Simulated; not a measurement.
# Stack of Al2O2 under honeycomb AsN, shifted by a third of the diagonal in a perpendicular field, part 3 of 4

What dipole does a perpendicular field induce in the stack of Al2O2 under honeycomb AsN, shifted by a third of the diagonal? A positive field points along +c.

Plane-wave DFT, PBE-D3(BJ), built-in PAW (the session's first sound run).

So far. Step 8 (Atoms held, field 0.35 V/Å): The dipole is 0.185 e·Å, 0.133 e·Å from its value without field.

## Step 9: Response, atoms held

This step: plane-wave DFT, PBE-D3(BJ), built-in PAW; response to a field along the normal, atoms held.

The dipoles give the slope, and the difference of two potentials shows where the field is screened.

Numbers from this step:

```
equivalent conductor thickness p/(ε₀AE) : 9.176 Å
distance between the outer atoms        : 7.526 Å
```

Table of dipole of the cell by applied field:

| applied field (V/Å) | dipole of the cell (e·Å) |
| --- | --- |
| -0.200 | -0.0251 |
| -0.100 | 0.0134 |
| 0.000 | 0.0519 |
| 0.100 | 0.0902 |
| 0.200 | 0.128 |
| 0.350 | 0.185 |

Local field over the applied field, running mean. From the potentials at -0.1 and 0.1 V/Å; running mean over 2.5 Å. Table of local field over applied field by z:

```
z (Å)  local field over applied field
    5                           0.999
    6                           0.988
    7                           0.899
    8                           0.624
    9                           0.350
   10                           0.176
   11                          0.0885
   12                         0.00812
   13                          0.0340
   14                          0.0544
   15                          0.0343
   16                          0.0390
   17                           0.199
   18                           0.529
   19                           0.842
   20                           0.971
   21                           0.996
```

The induced electron density oscillates, so the rows of the table below give means over windows of 0.5 Å about each position, cut where the curve ends. Its maxima inside the range that stand out by 2 % of the span (Å: e/Å³ per V/Å): 8.23: 0.00374, 9.08: 0.00136, 10.49: 0.00229, 12.20: -6.9e-5, 13.05: 1.7e-4, 15.46: 8.3e-4, 16.88: -4.0e-4. Its minima: 8.93: 8.6e-4, 9.64: -0.00169, 11.77: -3.7e-4, 12.62: -4.3e-4, 13.61: -4.4e-4, 16.02: -8.4e-4, 17.73: -0.00351.

Electrons, planar mean, per unit field. Induced electron density against z; means over each step:

```
z (Å)  induced electron density (e/Å³ per V/Å)
  4.5                                   1.3e-6
  5.0                                   4.5e-6
  5.5                                   1.6e-5
  6.0                                   5.2e-5
  6.5                                   1.7e-4
  7.0                                   5.1e-4
  7.5                                  0.00141
  8.0                                  0.00302
  8.5                                  0.00286
  9.0                                  0.00109
  9.5                                  -7.7e-4
 10.0                                  -2.3e-4
 10.5                                  0.00204
 11.0                                  0.00116
 11.5                                  -1.4e-4
 12.0                                  -2.1e-4
 12.5                                  -2.6e-4
 13.0                                  -2.2e-5
 13.5                                  -3.6e-4
 14.0                                  -2.0e-4
 14.5                                   2.1e-4
 15.0                                   5.0e-4
 15.5                                   5.9e-4
 16.0                                  -6.5e-4
 16.5                                  -7.6e-4
 17.0                                  -7.2e-4
 17.5                                 -0.00278
 18.0                                 -0.00315
 18.5                                 -0.00190
 19.0                                  -8.8e-4
 19.5                                  -3.7e-4
 20.0                                  -1.5e-4
 20.5                                  -5.4e-5
 21.0                                  -1.9e-5
```

By hand: between -0.1 and 0.1 V/Å the dipole changes by 0.07673 e·Å, a slope of 0.3837 e·Å²/V. A perfect conductor of thickness t has p = ε₀AEt, so t = 180.95 × 0.3837 / 7.566 = 9.18 Å (e/ε₀ = 180.95 V·Å, A in Å²).

The induced dipole is that of a conductor 9.18 Å thick.

## Step 10: Field on, atoms free, field 0.1 V/Å

This step: plane-wave DFT, PBE-D3(BJ), built-in PAW.

Now the atoms may follow the field. A weak field makes forces of meV/Å to tens of meV/Å, so the force tolerance is set well below the usual one.

input.yaml

```yaml
crystal:
  lattice:
    - [2.9557328725, 0.0, 0.0]
    - [-1.4778664362, 2.5597397544, 0.0]
    - [0.0, 0.0, 25.5263025769]
  atoms:
    - { symbol: O, position: [0.3333333333, 0.6666666667, 0.3525775021] }
    - { symbol: Al, position: [0.0, 0.0, 0.3786326697] }
    - { symbol: Al, position: [0.0, 0.0, 0.4812623795] }
    - { symbol: O, position: [0.3333333333, 0.6666666667, 0.5061339203] }
    - { symbol: "N", position: [0.0, 0.0, 0.6101219632] }
    - { symbol: As, position: [0.6666666667, 0.3333333333, 0.6474224979] }
kpoints:
  mp_grid: { grid: [12, 12, 1] }
hamiltonian:
  xc: pbe
  dispersion: d3bj
scf:
  occupations: { method: fermi_dirac, width: 0.05 }
  convergence: { dr2_threshold: 1.0e-10 }
efield:
  axis: 3
  dipole_correction: true
  ramp_position: 0.97
  ramp_width: 0.06
  amplitude: 0.1
relax:
  f_tol: 0.001
  max_steps: 60
output:
  write_potential: true
  write_density: true
  volumetric_format: npy
```

On the command line:

```console
$ dft run input.yaml --threads 4 --pin off --max-ram 6144MiB --backend cpu --events-out ev --progress --plain --runs-dir out
```

Numbers of over 12 decimals in the logs are rounded to 6 here.

The log of the run:

```text
[...]
Crystal: 6 atoms, lattice volume = 193.130 Å³
Basis set: ecut = 420 eV, 3709 PW (Γ), exchange–correlation on 40×40×360 points (8 copies of the dense FFT grid, shifted against one another)
Bands: 25, of which v1, the nominal top of the filled ones, is band 19 counted from 1 (18 counted from 0)
Symmetry: 6 space group operations
[...]
k-points: 19 of 144 (time reversal used)
[...]
SCF iter   1: F=—  HF=-7458.854490 eV  |F-HF|=—  |Δ(HF+E_count)|=         —  Δρ=9.30e-2  dr2=2.03e1  ethr=3.10e-3  p=0.042 e·Å  D=3.93e-2 V/Å  ΔV_dip=-1.00 eV  dr2_dipole=4.33e-1  V_vac-E_F(+/−)=7.45/6.18 eV  ⟨swp⟩=8.8  Hψ=2666  notcnv=0
[...]
SCF iter  21: F=-7453.831827 eV  HF=-7453.831827 eV  |F-HF|=4.91e-11  |Δ(HF+E_count)|=  2.36e-11  Δρ=1.53e-7  dr2=7.20e-11  ethr=1.00e-12  p=0.089 e·Å  D=8.33e-2 V/Å  ΔV_dip=-2.13 eV  dr2_dipole=2.46e-12  V_vac-E_F(+/−)=4.41/4.27 eV  ⟨swp⟩=7.3  Hψ=2389  notcnv=0
SCF 1 converged in 21 iterations: F = -7453.831827 eV  dr2 = 7.20e-11
[...]
relax step   1: F+E_penalty+E_count = -7453.83182742 eV  Δ(F+E_penalty+E_count) = +0.000e0 eV  max|allowed force component| = 5.451e-2 eV/Å  Δτ_max = 0.0000 Å  (21 SCF iters, accepted)
[...]
SCF iter   8: F=-7453.831902 eV  HF=-7453.831902 eV  |F-HF|=8.92e-10  |Δ(HF+E_count)|=   1.35e-8  Δρ=1.00e-7  dr2=8.53e-12  ethr=1.00e-12  p=0.090 e·Å  D=8.45e-2 V/Å  ΔV_dip=-2.16 eV  dr2_dipole=4.18e-15  V_vac-E_F(+/−)=4.41/4.30 eV  ⟨swp⟩=7.0  Hψ=2384  notcnv=0
SCF 2 converged in 8 iterations: F = -7453.831902 eV  dr2 = 8.53e-12
relax step   2: F+E_penalty+E_count = -7453.83190179 eV  Δ(F+E_penalty+E_count) = -7.437e-5 eV  max|allowed force component| = 1.820e-2 eV/Å  Δτ_max = 0.0017 Å  (8 SCF iters, accepted)
SCF iter   1: F=—  HF=-7453.831766 eV  |F-HF|=—  |Δ(HF+E_count)|=         —  Δρ=1.76e-4  dr2=4.52e-5  ethr=5.52e-6  p=0.090 e·Å  D=8.45e-2 V/Å  ΔV_dip=-2.16 eV  dr2_dipole=1.40e-6  V_vac-E_F(+/−)=4.41/4.29 eV  ⟨swp⟩=2.1  Hψ=1009  notcnv=0  defer=20
[...]
SCF iter   8: F=-7453.831917 eV  HF=-7453.831917 eV  |F-HF|=5.48e-10  |Δ(HF+E_count)|=   9.11e-9  Δρ=1.48e-7  dr2=3.35e-11  ethr=1.00e-12  p=0.091 e·Å  D=8.50e-2 V/Å  ΔV_dip=-2.17 eV  dr2_dipole=3.34e-12  V_vac-E_F(+/−)=4.41/4.31 eV  ⟨swp⟩=7.7  Hψ=2471  notcnv=0
SCF 3 converged in 8 iterations: F = -7453.831917 eV  dr2 = 3.35e-11
relax step   3: F+E_penalty+E_count = -7453.83191750 eV  Δ(F+E_penalty+E_count) = -1.571e-5 eV  max|allowed force component| = 3.818e-3 eV/Å  Δτ_max = 0.0019 Å  (8 SCF iters, accepted)
[...]
relax step   4: F+E_penalty+E_count = -7453.83191809 eV  Δ(F+E_penalty+E_count) = -5.900e-7 eV  max|allowed force component| = 1.090e-3 eV/Å  Δτ_max = 0.0022 Å  (8 SCF iters, accepted)
SCF iter   1: F=—  HF=-7453.831762 eV  |F-HF|=—  |Δ(HF+E_count)|=         —  Δρ=8.68e-5  dr2=7.29e-6  ethr=1.88e-7  p=0.091 e·Å  D=8.50e-2 V/Å  ΔV_dip=-2.17 eV  dr2_dipole=8.86e-9  V_vac-E_F(+/−)=4.41/4.31 eV  ⟨swp⟩=2.1  Hψ=1054  notcnv=0  defer=20
[...]
SCF iter   8: F=-7453.831919 eV  HF=-7453.831919 eV  |F-HF|=2.30e-10  |Δ(HF+E_count)|=   1.40e-9  Δρ=6.93e-8  dr2=7.50e-12  ethr=1.00e-12  p=0.091 e·Å  D=8.50e-2 V/Å  ΔV_dip=-2.17 eV  dr2_dipole=3.78e-13  V_vac-E_F(+/−)=4.41/4.31 eV  ⟨swp⟩=7.0  Hψ=2261  notcnv=0
SCF 5 converged in 8 iterations: F = -7453.831919 eV  dr2 = 7.50e-12
relax step   5: F+E_penalty+E_count = -7453.83191858 eV  Δ(F+E_penalty+E_count) = -4.904e-7 eV  max|allowed force component| = 4.986e-4 eV/Å  Δτ_max = 0.0010 Å  (8 SCF iters, accepted)
[...]
the band table was solved once a step of the walk had ended and its energy, with any forces and stress, was formed, with the checks that follow a solve (3225 applications of the Hamiltonian). They found nothing against the state; the energy, forces and stress were not computed again (output.eigenvalues in the input reference)
[...]
SCF converged after 8 iterations
Free energy (F): -7453.831919 eV
[...]
Internal energy: -7453.828062 eV  (E = F + TS)
E sigma→0 (E₀):  -7453.829990 eV
Entropy (-TS):   -0.003857 eV (-0.643 meV/atom)
Fermi energy:    0.778235 eV
Dipole field:    D = 0.085010 V/Å  (p = 0.090731 e·Å, saw-weighted, corrected)
Work function:   not extracted (applied field tilts the vacuum); planar V_es + V_field profile in the machine report
[...]
--- Forces (eV/Å), atoms counted from 1 ---
  atom   1  O      0.00000000     0.00000000     0.00013197
  atom   2  Al    -0.00000000    -0.00000000    -0.00016015
  atom   3  Al     0.00000000     0.00000000     0.00049864
  atom   4  O      0.00000000     0.00000000    -0.00043858
  atom   5  N      0.00000000     0.00000000    -0.00009392
  atom   6  As     0.00000000     0.00000000     0.00006208
  max |Σ_I F_I| component: 4.30e-8 eV/Å
--- Band table (eV; the first three rows and the last of 19) ---
  k-point 0: bands = [... 15 lower, -2.6737, -2.6737, -2.0171, -1.0483, 1.5528, 2.7559, 4.5254, 4.9042, ... 2 higher]
  k-point 1: bands = [... 15 lower, -3.4054, -2.8347, -1.8100, -0.9768, 2.0683, 3.0733, 4.6646, 4.8826, ... 2 higher]
  k-point 2: bands = [... 15 lower, -3.8791, -3.2364, -1.4954, -0.8407, 2.6479, 3.7989, 4.1043, 5.2751, ... 2 higher]
  k-point 18: bands = [... 15 lower, -3.6103, -3.3139, -2.4645, 0.8453, 1.5913, 2.3319, 4.1022, 5.2960, ... 2 higher]
--- Relaxed structure (5 steps of the walk, 5 accepted, 0 SCFs on fresh bases) ---
  F+E_penalty+E_count = -7453.83191858 eV   max|allowed force component| = 4.986e-4 eV/Å
  atoms:
    - { symbol: O, position: [0.333333, 0.666667, 0.352524] }
[...]
- { symbol: O, position: [0.333333, 0.666667, 0.506122] }
    - { symbol: N, position: [-1.2335811384544458e-17, -1.8503717079240043e-17, 0.610090] }
    - { symbol: As, position: [0.666667, 0.333333, 0.647418] }
```

Wall time 13 s (4 threads of Arm Neoverse V1, shared host); peak memory 0.47 GiB.

Hardly anything moved in the relaxation; the energy changed by under 0.2 meV an atom.

This step gave:

* energy at zero smearing: -7453.8300 eV
* dipole along the normal: 0.09073 e·Å

The relaxation took 5 steps and lowered the energy by 9.1e-5 eV; the largest force on the free atoms ends at 5.0e-4 eV/Å.

The dipole is 0.0907 e·Å, 0.0389 e·Å from its value without field.

## Step 11: Relaxing in the field, field -0.1 V/Å

The opposite sign, again from the field-free geometry; the difference of the two cancels what relaxes without a field.

input.yaml: that of step 10 with these lines changed.

```diff
@@ -25,3 +25,3 @@
   ramp_width: 0.06
-  amplitude: 0.1
+  amplitude: -0.1
 relax:
```

The log of the run:

```text
[...]
Crystal: 6 atoms, lattice volume = 193.130 Å³
Basis set: ecut = 420 eV, 3709 PW (Γ), exchange–correlation on 40×40×360 points (8 copies of the dense FFT grid, shifted against one another)
Bands: 25, of which v1, the nominal top of the filled ones, is band 19 counted from 1 (18 counted from 0)
Symmetry: 6 space group operations
[...]
--- Relaxed structure (5 steps of the walk, 5 accepted, 0 SCFs on fresh bases) ---
  F+E_penalty+E_count = -7453.82169224 eV   max|allowed force component| = 3.445e-4 eV/Å
  atoms:
    - { symbol: O, position: [0.333333, 0.666667, 0.352593] }
[...]
- { symbol: O, position: [0.333333, 0.666667, 0.506118] }
[...]
- { symbol: As, position: [0.666667, 0.333333, 0.647498] }
[key lines of the parts left out:]
SCF converged after 7 iterations
Free energy (F): -7453.821692 eV
Fermi energy:    0.716199 eV
Dipole field:    D = 0.010752 V/Å  (p = 0.011476 e·Å, saw-weighted, corrected)
```

The job ended after 13 s (4 threads; peak memory 0.48 GiB).

Hardly anything moved in the relaxation; the energy changed by under 0.2 meV an atom.

This step gave:

* energy at zero smearing: -7453.8195 eV
* dipole along the normal: 0.01148 e·Å

The relaxation took 5 steps and lowered the energy by 9.5e-5 eV; the largest force on the free atoms ends at 3.4e-4 eV/Å.

The dipole is 0.0115 e·Å, -0.0404 e·Å from its value without field.

## Step 12: Response, atoms relaxed

This step: plane-wave DFT, PBE-D3(BJ), built-in PAW; response to a field along the normal, atoms relaxed.

The same analysis on the two relaxed runs holds the ionic part too; their mesh is coarser, so small differences from the held value can come from that.

Numbers from this step:

```
equivalent conductor thickness p/(ε₀AE) : 9.478 Å
distance between the outer atoms        : 7.528 Å
```

Table of dipole of the cell by applied field:

| applied field (V/Å) | dipole of the cell (e·Å) |
| --- | --- |
| -0.1000 | 0.0115 |
| 0.1000 | 0.0907 |

The local field over applied field oscillates, so the rows of the table below give means over windows of 1.7 Å about each position, cut where the curve ends. Its maxima inside the range that stand out by 2 % of the span (Å: value): 9.6: 0.0481, 11.6: 0.0841, 13.3: 0.0422, 14.7: 0.216, 16.5: 0.249. Its minima: 9.4: 0.0177, 10.8: -0.0150, 12.6: -0.0337, 13.9: -0.0295, 15.6: 0.0659, 17.2: 0.168.

Local field over the applied field, running mean. From the potentials at -0.1 and 0.1 V/Å; running mean over 2.5 Å. Table of local field over applied field by z; means over each step:

```
z (Å)  local field over applied field
 4.96                           0.998
 6.66                           0.927
 8.36                           0.449
10.06                          0.0104
11.76                          0.0286
13.46                         0.00820
15.16                           0.131
16.86                           0.227
18.56                           0.674
20.26                           0.973
```

Electrons, planar mean, per unit field. Induced electron density against z:

| z (Å) | induced electron density (e/Å³ per V/Å) |
| --- | --- |
| 5.0 | 3.4e-6 |
| 5.5 | 1.3e-5 |
| 6.0 | 4.4e-5 |
| 6.5 | 1.4e-4 |
| 7.0 | 4.3e-4 |
| 7.5 | 0.00126 |
| 8.0 | 0.00368 |
| 8.5 | 0.0114 |
| 9.0 | -0.00138 |
| 9.5 | -0.0113 |
| 10.0 | -0.00151 |
| 10.5 | 0.00259 |
| 11.0 | 0.00217 |
| 11.5 | 4.7e-4 |
| 12.0 | -4.5e-4 |
| 12.5 | -9.8e-4 |
| 13.0 | 0.00149 |
| 13.5 | 9.5e-4 |
| 14.0 | 6.3e-4 |
| 14.5 | 0.00363 |
| 15.0 | 0.0153 |
| 15.5 | 0.00651 |
| 16.0 | 0.00819 |
| 16.5 | 0.00139 |
| 17.0 | -0.0291 |
| 17.5 | -0.00723 |
| 18.0 | -0.00461 |
| 18.5 | -0.00224 |
| 19.0 | -9.4e-4 |
| 19.5 | -3.8e-4 |
| 20.0 | -1.5e-4 |
| 20.5 | -5.4e-5 |
| 21.0 | -1.9e-5 |

The induced dipole is that of a conductor 9.48 Å thick.

## Step 13: With spin-orbit coupling, k-mesh 12×12×1

This step: plane-wave DFT, PBE, fully relativistic PAW with spin-orbit coupling.

Heavy atoms split their bands by spin-orbit coupling, so this run uses fully relativistic files and two-component states.

input.yaml, the sections that differ from step 11:

```yaml
kpoints:
  mp_grid: { grid: [12, 12, 1] }
  band_path:
    path: [[0, 0, 0], [0.5, 0, 0], [0.33333333, 0.33333333, 0], [0, 0, 0]]
    npoints: 16
hamiltonian:
  xc: pbe
  pseudopotentials: { kind: paw_fr }
magnetization:
  noncollinear: true
  spin_orbit: true
scf:
  occupations: { method: fermi_dirac, width: 0.05 }
  convergence: { dr2_threshold: 1.0e-09 }
efield:
  axis: 3
  dipole_correction: true
  ramp_position: 0.97
  ramp_width: 0.06
  amplitude: 0
# crystal, output: as in step 11
# relax: removed
```

The log of the run:

```text
[...]
non-collinear run that drives no moment, with spin-orbit: no starting moment large enough to seed its density (crystal.atoms[].spin), no starting occupations that ask for one, no magnetisation constraint and no magnetic field, so the semilocal B_xc is pinned to zero
Crystal: 6 atoms, lattice volume = 193.130 Å³
Basis set: ecut = 420 eV, 3709 PW (Γ)
Bands: 50, of which v1, the nominal top of the filled ones, is band 38 counted from 1 (37 counted from 0)
Symmetry: 6 space group operations + 6 with time reversal
[...]
k-points: 19 of 144 (time reversal used)
Projection manifold: j_resolved (fully-relativistic pseudo-atomic orbitals)
[...]
SCF iter   1: F=—  HF=-7457.914146 eV  |F-HF|=—  |Δ(HF+E_count)|=         —  Δρ=9.29e-2  dr2=2.04e1  dr2_m=0.00e0 (ungated)  ethr=3.10e-3  |M|=0.00e0 ∫|m|=0.00e0 μB  |m|>n=0.0e0 m-floor=0.0e0 τ_xc=0.0e0  β_m=0.30  p=0.000 e·Å  D=1.12e-7 V/Å  ΔV_dip=-0.00 eV  dr2_dipole=4.64e-1  V_vac-E_F(+/−)=6.84/6.84 eV  ⟨swp⟩=8.9  Hψ=5178  notcnv=0  defer=21
[...]
SCF iter   2: F=—  HF=-7454.296944 eV  |F-HF|=—  |Δ(HF+E_count)|=    3.62e0  Δρ=3.54e-2  dr2=2.03e1  dr2_m=0.00e0 (ungated)  ethr=3.10e-3  |M|=0.00e0 ∫|m|=0.00e0 μB  |m|>n=0.0e0 m-floor=0.0e0 τ_xc=0.0e0  β_m=0.61  p=0.299 e·Å  D=2.80e-1 V/Å  ΔV_dip=-7.14 eV  dr2_dipole=8.57e0  V_vac-E_F(+/−)=0.78/7.93 eV  ⟨swp⟩=8.3  Hψ=3173  notcnv=0  defer=101
[...]
spin=Noncollinear: LDOS preconditioning applied to the charge; magnetization (m_x, m_y, m_z) channels mix plain (no charge-response kernel on spin).
SCF iter   3: F=—  HF=-7452.960839 eV  |F-HF|=—  |Δ(HF+E_count)|=    1.34e0  Δρ=1.52e-2  dr2=4.24e-1  dr2_m=0.00e0 (ungated)  ethr=3.10e-3  |M|=0.00e0 ∫|m|=0.00e0 μB  |m|>n=0.0e0 m-floor=0.0e0 τ_xc=0.0e0  β_m=0.68  p=0.050 e·Å  D=4.72e-2 V/Å  ΔV_dip=-1.21 eV  dr2_dipole=1.53e-2  V_vac-E_F(+/−)=3.59/4.80 eV  ⟨swp⟩=5.4  Hψ=2286  notcnv=0  defer=79
[...]
SCF iter  14: F=-7452.886344 eV  HF=-7452.886344 eV  |F-HF|=1.49e-10  |Δ(HF+E_count)|=   2.27e-9  Δρ=4.16e-7  dr2=3.26e-10  dr2_m=0.00e0 (ungated)  ethr=2.63e-12  |M|=0.00e0 ∫|m|=0.00e0 μB  |m|>n=0.0e0 m-floor=0.0e0 τ_xc=0.0e0  p=0.051 e·Å  D=4.79e-2 V/Å  ΔV_dip=-1.22 eV  dr2_dipole=3.49e-12  V_vac-E_F(+/−)=3.80/5.02 eV  ⟨swp⟩=19.6  Hψ=4773  notcnv=0
SCF 1 converged in 14 iterations: F = -7452.886344 eV  dr2 = 3.26e-10
[...]
SCF converged after 14 iterations
Magnetization: |M| = 0.0000 μB,  M = (+0.0000, +0.0000, +0.0000) μB
Absolute magnetization: 0.0000 μB (∫|m|)
  site 0: m = (+0.0000, +0.0000, +0.0000) μB, |m| = 0.0000 μB  (R = 0.76 Å)
  site 1: m = (+0.0000, +0.0000, +0.0000) μB, |m| = 0.0000 μB  (R = 0.76 Å)
  site 2: m = (+0.0000, +0.0000, +0.0000) μB, |m| = 0.0000 μB  (R = 0.75 Å)
  site 3: m = (+0.0000, +0.0000, +0.0000) μB, |m| = 0.0000 μB  (R = 0.75 Å)
  site 4: m = (+0.0000, +0.0000, +0.0000) μB, |m| = 0.0000 μB  (R = 0.81 Å)
  site 5: m = (+0.0000, +0.0000, +0.0000) μB, |m| = 0.0000 μB  (R = 0.81 Å)
Free energy (F): -7452.886344 eV
[...]
Internal energy: -7452.882276 eV  (E = F + TS)
E sigma→0 (E₀):  -7452.884310 eV
Entropy (-TS):   -0.004068 eV (-0.678 meV/atom)
Fermi energy:    0.747633 eV
Dipole field:    D = 0.047906 V/Å  (p = 0.051130 e·Å, saw-weighted, corrected)
Work function:   Φ+ = 3.7952 eV   Φ− = 5.0180 eV
[...]
--- Band table (eV; the first three rows and the last of 19) ---
  k-point 0: bands = [... 34 lower, -2.0360, -2.0360, -1.0693, -1.0693, 1.4971, 1.4971, 2.7601, 2.7601, ... 8 higher]
  k-point 1: bands = [... 34 lower, -1.8355, -1.8274, -0.9970, -0.9969, 2.0027, 2.0188, 3.0778, 3.0781, ... 8 higher]
  k-point 2: bands = [... 34 lower, -1.5226, -1.5222, -0.8578, -0.8540, 2.5879, 2.5999, 3.7898, 3.7977, ... 8 higher]
  k-point 18: bands = [... 34 lower, -2.5065, -2.5040, 0.8397, 0.8424, 1.5256, 1.5793, 2.3294, 2.3308, ... 8 higher]
```

The job ended after 43 s (4 threads; peak memory 1.2 GiB; 2.8 min of CPU time).

This step gave:

```
energy at zero smearing        : -7452.8843 eV
work function, upper face      : 3.795 eV
work function, lower face      : 5.018 eV
dipole along the normal        : 0.05113 e·Å
step between the vacuum levels : -1.223 eV
```

The electronic bands at the labelled points (eV, zero at the Fermi level):

```csv
point,band 35,band 36,band 37,band 38,band 39,band 40,band 41,band 42
Γ,-2.78,-2.78,-1.82,-1.82,0.75,0.75,2.01,2.01
halfway,-2.07,-2.05,-1.45,-1.45,1.21,1.21,3.48,3.53
M,-3.17,-3.17,-0.77,-0.77,0.03,0.03,1.42,1.42
halfway,-3.12,-3.11,-0.46,-0.46,0.82,0.84,1.68,1.68
K,-3.25,-3.25,0.09,0.09,0.78,0.83,1.58,1.58
halfway,-2.02,-2.00,-1.32,-1.32,1.92,1.94,3.60,3.75
Γ,-2.78,-2.78,-1.82,-1.82,0.75,0.75,2.01,2.01
```

The work function of the upper face is 3.80 eV.

(Part 3 of 4 ends here.)

[Logs are printed without paths, hosts, clocks, repeated set-up lines and the standing remarks that a program may print on its own settings, such as how far it seeks lower states.]

[Hosts, paths, dates, database ids (printed as entryN), source tags and the programs' standing remarks are cut or masked in the printed files.]

[Maps of the electrostatic potential energy from the program leave out the sawtooth potential of an applied field or a dipole correction, so their vacuum need not be flat; planar profiles and work functions include it.]
